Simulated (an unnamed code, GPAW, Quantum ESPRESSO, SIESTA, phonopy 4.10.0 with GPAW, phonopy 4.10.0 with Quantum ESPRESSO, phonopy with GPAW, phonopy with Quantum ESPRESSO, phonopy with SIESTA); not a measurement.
**SbW (Pm-3m): frozen phonons in the unit cell**

Wanted: relaxed cell and Γ modes of SbW (Pm-3m), from more than one program.

Program: Quantum ESPRESSO 7.5. Level of theory: DFT PBEsol, scalar-relativistic, plane waves, PseudoDojo norm-conserving pseudopotentials (first level). Results are calculated unless marked as measured.

This is a report of a sequence of runs, with most program output left out.

The structure was built from a prototype and need not be the compound's stable phase.

### 1. The structure

Symmetry: Pm-3m, No. 221, cubic system. The conventional cell has a = 3.465 Å, b = 3.465 Å, c = 3.465 Å, α = 90.00°, β = 90.00°, γ = 90.00°. Sb has 8 W at 3.00 Å nearest. W has 8 Sb at 3.00 Å nearest. Farther neighbours are not listed.

### 2. A first look

A cheap run with smearing and empty bands tells whether the crystal has a gap, which sets the smearing width and the k meshes later on.

This step: DFT PBEsol, scalar-relativistic, plane waves, PAW; PAW set soft_1 (unnamed code).

Contents of input.yaml:

```yaml
crystal:
  lattice:
    - [3.46523404, 0.0, 0.0]
    - [0.0, 3.46523404, 0.0]
    - [0.0, 0.0, 3.46523404]
  atoms:
    - { symbol: Sb, position: [0.0, 0.0, 0.0] }
    - { symbol: W, position: [0.5, 0.5, 0.5] }
kpoints:
  mp_grid: { grid: [6, 6, 6] }
hamiltonian:
  xc: pbesol
  pseudopotentials: { kind: paw, paw: { folder: soft_1 }, xc_functional: pbe }
scf:
  occupations: { method: gaussian, width: 0.1 }
output:
  forces: true
  stress: true
  eigenvalues: true
```

Started as:

```
$ dft run input.yaml --threads 4 --pin off --max-ram 9216MiB --backend cpu --events-out ev --progress --plain --runs-dir out
```

The job ended after 0.52 s (4 threads of Arm Neoverse V1, shared host; peak memory 0.31 GiB; 1.4 s of CPU time).

Worked out from the results:

- pressure: -20.43 GPa
- volume per atom: 20.81 Å³
- gap on the k-mesh: 0 eV

No gap opens on this mesh, so smearing is kept; the start stands at -20 GPa.

### 3. The level's own cell, Quantum ESPRESSO PBEsol

A level has its own equilibrium cell, which is sought here; levels that aren't relaxed below take the first one's cell. Plane waves with PseudoDojo NC potentials: the basis doesn't move with the atoms and converges with the cutoff.

This step: DFT PBEsol, scalar-relativistic, plane waves, PseudoDojo norm-conserving pseudopotentials (Quantum ESPRESSO 7.5).

Contents of relax.py:

```python
import os
import numpy as np
from ase.io import read, write
from ase.calculators.espresso import Espresso, EspressoProfile
from ase.constraints import FixSymmetry
from ase.optimize import BFGS
from ase.filters import FrechetCellFilter

def calculator(label):
    return Espresso(profile=EspressoProfile(command='mpirun -n 4 pw.x -nk 4', pseudo_dir=os.path.abspath('pseudo')), directory=label,
                    pseudopotentials={'Sb': 'Sb.upf', 'W': 'W.upf'}, kpts=(12, 12, 12),
                    input_data=dict(ecutwfc=84.0, ecutrho=336.0, occupations='smearing', smearing='fd', degauss=0.00735, conv_thr=1e-10,
                                    mixing_beta=0.7, electron_maxstep=200, tprnfor=True, tstress=True, disk_io='none'))

atoms = read('POSCAR')
atoms.set_constraint(FixSymmetry(atoms, symprec=1e-3))
atoms.calc = calculator('relax')
opt = BFGS(FrechetCellFilter(atoms), trajectory='relax.traj')
if not opt.run(fmax=0.002, steps=80):
    raise RuntimeError('relaxation not converged')
print('cell', atoms.cell.cellpar().round(4), 'volume per atom', round(atoms.get_volume() / len(atoms), 4))
```

Contents of POSCAR:

```
Sb W 
 1.0000000000000000
     3.4652340399999999    0.0000000000000000    0.0000000000000000
     0.0000000000000000    3.4652340399999999    0.0000000000000000
     0.0000000000000000    0.0000000000000000    3.4652340399999999
 Sb  W  
   1   1
Direct
  0.0000000000000000  0.0000000000000000  0.0000000000000000
  0.4999999999999999  0.4999999999999999  0.4999999999999999
```

Started as:

```
$ python relax.py
```

Relaxation path:

```tsv
step	energy less that of the first step (eV)	volume (Å³)
1	0.0000	41.61
2	-0.2543	39.31
3	-0.4161	34.96
4	-0.4285	35.91
5	-0.4287	35.80
6	-0.4287	35.79
```

```tsv
conventional cell, symmetrised	before	after	change
a (Å)	3.465	3.296	-4.9 %
b (Å)	3.465	3.296	-4.9 %
c (Å)	3.465	3.296	-4.9 %
volume (Å³/atom)	20.81	17.90	-14.0 %
```

Final coordinates:

```cif
data_structure
_symmetry_space_group_name_H-M 'P 1'
_symmetry_Int_Tables_number 1
_cell_length_a 3.2956
_cell_length_b 3.2956
_cell_length_c 3.2956
_cell_angle_alpha 90.000
_cell_angle_beta 90.000
_cell_angle_gamma 90.000
_cell_volume 35.79
loop_
_atom_site_label
_atom_site_type_symbol
_atom_site_fract_x
_atom_site_fract_y
_atom_site_fract_z
_atom_site_occupancy
Sb1 Sb 0.00000 0.00000 0.00000 1
W2 W 0.50000 0.50000 0.50000 1
```

Worked out from the results:

| Quantity | Value |
| --- | --- |
| volume per atom | 17.90 Å³ |

The cutoff is raised for this step, since the stress converges more slowly than the forces and a low one would shrink the cell.

### 4. Displaced cells, Quantum ESPRESSO PBEsol (own cell)

At the zone centre all cells move alike, so single atoms of the unit cell are moved, by 0.02 Å along the few directions that symmetry leaves unlike.

Contents of forces.py:

```python
import os
import numpy as np
from ase.io import read, write
from ase.calculators.espresso import Espresso, EspressoProfile
from glob import glob

def calculator(label):
    return Espresso(profile=EspressoProfile(command='mpirun -n 4 pw.x -nk 4', pseudo_dir=os.path.abspath('pseudo')), directory=label,
                    pseudopotentials={'Sb': 'Sb.upf', 'W': 'W.upf'}, kpts=(12, 12, 12),
                    input_data=dict(ecutwfc=72.0, ecutrho=288.0, occupations='smearing', smearing='fd', degauss=0.00735, conv_thr=1e-10,
                                    mixing_beta=0.7, electron_maxstep=200, tprnfor=True, tstress=False, disk_io='none'))

forces = []
for name in sorted(glob('POSCAR-*')):
    atoms = read(name, format='vasp')
    atoms.calc = calculator(name.replace('POSCAR', 'disp'))
    forces.append(atoms.get_forces())
    print(name, 'energy', round(atoms.get_potential_energy(), 6), 'eV  largest force', round(float(abs(forces[-1]).max()), 5), 'eV/A', flush=True)
np.save('forces.npy', np.array(forces))
```

Contents of POSCAR:

```
Sb W 
 1.0000000000000000
     3.2956454000000002    0.0000000000000000    0.0000000000000000
     0.0000000000000000    3.2956454000000002    0.0000000000000000
     0.0000000000000000    0.0000000000000000    3.2956454000000002
 Sb  W  
   1   1
Direct
  0.0000000000000000  0.0000000000000000  0.0000000000000000
  0.4999999999999999  0.4999999999999999  0.4999999999999999
```

Contents of displace.py:

```python
import phonopy
from phonopy.interface.calculator import read_crystal_structure, write_supercells_with_displacements

cell, info = read_crystal_structure('POSCAR', interface_mode='vasp')
ph = phonopy.Phonopy(cell, supercell_matrix=[1, 1, 1], primitive_matrix='P')
ph.generate_displacements(distance=0.02)
write_supercells_with_displacements('vasp', ph.supercell, ph.supercells_with_displacements)
ph.save('phonopy_disp.yaml')
print(len(ph.supercells_with_displacements), 'displaced supercells of', len(ph.supercell), 'atoms')
```

Started as:

```
$ python displace.py
$ python forces.py
```

The largest force component is 0.13 eV/Å.

### 5. From forces to phonons, Quantum ESPRESSO PBEsol (own cell)

Forces over shifts give the constants, symmetry fills in the rest, and the drift of the forces is removed so that the acoustic modes vanish at Γ.

Contents of phonons.py:

```python
import numpy as np
import phonopy

ph = phonopy.load('phonopy_disp.yaml', produce_fc=False, is_nac=False)
f = np.load('forces.npy')
ph.forces = f - f.mean(axis=1, keepdims=True)
ph.produce_force_constants()
ph.symmetrize_force_constants()
ph.run_qpoints([[0, 0, 0]])
print('THz', np.round(ph.qpoints.frequencies[0], 3))
ph.set_irreps([0, 0, 0], degeneracy_tolerance=0.05)
ph.show_irreps()
```

Started as:

```
$ python phonons.py
```

Numbers from this step:

```yaml
highest_optical_zone_centre_mode_no_lo_to_term: 152.7 cm⁻¹
lowest_optical_zone_centre_mode: 152.7 cm⁻¹
```

No LO-TO term; unit eigenvectors of the mass-weighted matrix. Modes at Γ, with each element's share of the kinetic energy:

```tsv
mode	frequency (cm⁻¹)	symmetry	Sb %	W %
1	0.0	T1u	40	60
2	0.0	T1u	40	60
3	0.0	T1u	40	60
4	152.7	T1u	60	40
5	152.7	T1u	60	40
6	152.7	T1u	60	40
```

Displacements in mode 6 (152.7 cm⁻¹), the largest set to 1:
```
Sb1  1.00  0.00  0.00
W2  -0.66  0.00  0.00
```

The lowest optical mode at Γ lies at 153 cm⁻¹.

### 6. The level's own cell, GPAW LDA

A level has its own equilibrium cell, which is sought here; levels that aren't relaxed below take the first one's cell. Plane waves don't move with the atoms and converge with the cutoff; the PAW setups add fixed atomic parts.

This step: DFT LDA, scalar-relativistic, plane waves, GPAW PAW setups (GPAW 26.7.0).

Contents of relax.py:

```python
import os
import numpy as np
from ase.io import read, write
from gpaw import GPAW, PW, FermiDirac
from ase.constraints import FixSymmetry
from ase.optimize import BFGS
from ase.filters import FrechetCellFilter

def calculator(label):
    return GPAW(mode=PW(650), xc='LDA', kpts={'size': (12, 12, 12), 'gamma': True}, occupations=FermiDirac(0.1),
                convergence={'forces': 1e-4, 'density': 1e-7}, maxiter=200, txt=label + '.txt')

atoms = read('POSCAR')
atoms.set_constraint(FixSymmetry(atoms, symprec=1e-3))
atoms.calc = calculator('relax')
opt = BFGS(FrechetCellFilter(atoms), trajectory='relax.traj')
if not opt.run(fmax=0.002, steps=80):
    raise RuntimeError('relaxation not converged')
print('cell', atoms.cell.cellpar().round(4), 'volume per atom', round(atoms.get_volume() / len(atoms), 4))
```

POSCAR is that of step 4.

Started as:

```
$ mpirun -n 4 gpaw python relax.py
```

Relaxation path:

```tsv
step	energy less that of the first step (eV)	volume (Å³)
1	0.0000	35.79
2	-0.0110	35.35
3	-0.0157	34.82
4	-0.0157	34.84
```

```tsv
conventional cell, symmetrised	before	after	change
a (Å)	3.296	3.266	-0.9 %
b (Å)	3.296	3.266	-0.9 %
c (Å)	3.296	3.266	-0.9 %
volume (Å³/atom)	17.90	17.42	-2.7 %
```

Final coordinates:

```
CELL_PARAMETERS angstrom
3.26613 0.00000 0.00000
0.00000 3.26613 0.00000
0.00000 0.00000 3.26613
ATOMIC_POSITIONS crystal
Sb 0.00000 0.00000 0.00000
W 0.50000 0.50000 0.50000
```

Numbers from this step:

```yaml
volume_per_atom: 17.42 Å³
```

Its volume is 2.7 % below that of the first level. The cutoff is raised for this step, since the stress converges more slowly than the forces and a low one would shrink the cell.

### 7. Forces on displaced atoms, GPAW LDA (own cell)

Contents of forces.py:

```python
import os
import numpy as np
from ase.io import read, write
from gpaw import GPAW, PW, FermiDirac
from glob import glob
from ase.parallel import parprint, world

def calculator(label):
    return GPAW(mode=PW(500), xc='LDA', kpts={'size': (12, 12, 12), 'gamma': True}, occupations=FermiDirac(0.1),
                convergence={'forces': 1e-4, 'density': 1e-7}, maxiter=200, txt=label + '.txt')

forces = []
for name in sorted(glob('POSCAR-*')):
    atoms = read(name, format='vasp')
    atoms.calc = calculator(name.replace('POSCAR', 'disp'))
    forces.append(atoms.get_forces())
    parprint(name, 'energy', round(atoms.get_potential_energy(), 6), 'eV  largest force', round(float(abs(forces[-1]).max()), 5), 'eV/A', flush=True)
if world.rank == 0:
    np.save('forces.npy', np.array(forces))
```

Contents of POSCAR:

```
Sb W 
 1.0000000000000000
     3.2661345999999996    0.0000000000000000    0.0000000000000000
     0.0000000000000000    3.2661345999999996    0.0000000000000000
     0.0000000000000000    0.0000000000000000    3.2661345999999996
 Sb  W  
   1   1
Direct
  0.0000000000000000  0.0000000000000000  0.0000000000000000
  0.4999999999999999  0.4999999999999999  0.4999999999999999
```

displace.py is that of step 4.

Started as:

```
$ python displace.py
$ mpirun -n 4 gpaw python forces.py
```

Worked out from the results:

```yaml
net_force_left_over_by_displaced_cell: 0, 0 eV/Å
```

The largest force component is 0.13 eV/Å.

### 8. Force constants by phonopy, GPAW LDA (own cell)

phonons.py is that of step 5.

Started as:

```
$ python phonons.py
```

Worked out from the results:

```
highest optical zone-centre mode (no LO-TO term) : 154.1 cm⁻¹
lowest optical zone-centre mode                  : 154.1 cm⁻¹
```

No LO-TO term; unit eigenvectors of the mass-weighted matrix. The modes at Γ (shares of kinetic energy by element, %):

```tsv
mode	frequency (cm⁻¹)	symmetry	Sb %	W %
1	0.0	T1u	40	60
2	0.0	T1u	40	60
3	0.0	T1u	40	60
4	154.1	T1u	60	40
5	154.1	T1u	60	40
6	154.1	T1u	60	40
```

The highest optical mode goes from 152.7 cm⁻¹ in the first level to 154.1 cm⁻¹, in a cell 2.7 % smaller.

### 9. Side by side: Quantum ESPRESSO PBEsol PseudoDojo 72 (own cell) and GPAW LDA 500 (own cell)

Modes are matched by rank at each shared wavevector, so modes of unlike symmetry can be paired where their order differs.

Worked out from the results:

* root-mean-square difference: 1.41 cm⁻¹
* largest difference: 1.41 cm⁻¹

Mode numbers are those of the first run; the acoustic modes at Γ are left out. Frequencies side by side, by row:

```tsv
q (reciprocal lattice)	mode	Quantum ESPRESSO PBEsol PseudoDojo 72 (own cell) (cm⁻¹)	GPAW LDA 500 (own cell) (cm⁻¹)
0 0 0	4	152.7	154.1
0 0 0	5	152.7	154.1
0 0 0	6	152.7	154.1
```

The largest difference on the solved modes is 1.41 cm⁻¹, 0.92 % of the first level's highest frequency.

### 10. The level's own cell, SIESTA PBEsol DZP

A level has its own equilibrium cell, which is sought here; levels that aren't relaxed below take the first one's cell. Strictly confined atomic orbitals (DZP) keep the basis small; forces then carry an error of the basis and a ripple from the real-space grid.

This step: DFT PBEsol, numerical atomic orbitals (DZP), PseudoDojo norm-conserving pseudopotentials converted to PSML (SIESTA 5.4.2).

Contents of relax.py:

```python
import os
import numpy as np
from ase.io import read, write
from ase.units import Rydberg
from ase.calculators.siesta import Siesta
from ase.calculators.siesta.parameters import Species
from ase.constraints import FixSymmetry
from ase.optimize import BFGS
from ase.filters import FrechetCellFilter

def calculator(label):
    return Siesta(label='siesta', directory=label, command='mpirun -n 4 siesta < PREFIX.fdf > PREFIX.out', xc='PBEsol', basis_set='DZP',
                  energy_shift=0.01 * Rydberg, mesh_cutoff=800 * Rydberg, spin='non-polarized', pseudo_path=os.path.abspath('pseudo'), symlink_pseudos=True,
                  species=[Species(symbol=e, basis_set='DZP', pseudopotential=e + '.psml') for e in ['Sb', 'W']],
                  fdf_arguments={'kgrid.MonkhorstPack': ['12 0 0 0.0', '0 12 0 0.0', '0 0 12 0.0'], 'SCF.DM.Tolerance': 1e-6, 'MaxSCFIterations': 200, 'SCF.MustConverge': True,
                                 'ElectronicTemperature': '0.1 eV', 'SCF.Mixer.Weight': 0.2, 'SCF.Mixer.History': 8, 'Diag.ParallelOverK': True,
                                 'Grid.CellSampling': ['0.5 0.5 0.0', '0.5 0.0 0.5', '0.0 0.5 0.5']})

atoms = read('POSCAR')
atoms.set_constraint(FixSymmetry(atoms, symprec=1e-3))
atoms.calc = calculator('relax')
opt = BFGS(FrechetCellFilter(atoms), trajectory='relax.traj')
if not opt.run(fmax=0.002, steps=80):
    raise RuntimeError('relaxation not converged')
print('cell', atoms.cell.cellpar().round(4), 'volume per atom', round(atoms.get_volume() / len(atoms), 4))
```

Contents of POSCAR:

```
Sb W 
 1.0000000000000000
     3.2956454000000002    0.0000000000000000    0.0000000000000000
     0.0000000000000000    3.2956454000000002    0.0000000000000000
     0.0000000000000000    0.0000000000000000    3.2956454000000002
 Sb  W  
   1   1
Direct
  0.0000000000000000  0.0000000000000000  0.0000000000000000
  0.4999999999999999  0.4999999999999999  0.4999999999999999
```

Started as:

```
$ python relax.py
```

Hardware: 4 MPI ranks.

Relaxation path:

```tsv
step	energy less that of the first step (eV)	volume (Å³)
1	0.0000	35.79
2	-0.0020	35.99
3	-0.0026	36.18
```

```tsv
conventional cell, symmetrised	before	after	change
a (Å)	3.296	3.307	+0.4 %
b (Å)	3.296	3.307	+0.4 %
c (Å)	3.296	3.307	+0.4 %
volume (Å³/atom)	17.90	18.09	+1.1 %
```

Final coordinates:

```cif
data_structure
_symmetry_space_group_name_H-M 'P 1'
_symmetry_Int_Tables_number 1
_cell_length_a 3.3073
_cell_length_b 3.3073
_cell_length_c 3.3073
_cell_angle_alpha 90.000
_cell_angle_beta 90.000
_cell_angle_gamma 90.000
_cell_volume 36.18
loop_
_atom_site_label
_atom_site_type_symbol
_atom_site_fract_x
_atom_site_fract_y
_atom_site_fract_z
_atom_site_occupancy
Sb1 Sb 0.00000 0.00000 0.00000 1
W2 W 0.50000 0.50000 0.50000 1
```

Numbers from this step:

- volume per atom: 18.09 Å³

Its volume is 1.1 % above that of the first level.

[end of part 1 of 2]

[Host names and launcher messages were left out of these logs when they were recorded.]

[Logs are printed without paths, hosts, clocks, repeated set-up lines and the standing remarks that a program may print on its own settings, such as how far it seeks lower states.]

[Hosts, paths, dates, database ids (printed as entryN), source tags and the programs' standing remarks are cut or masked in the printed files.]
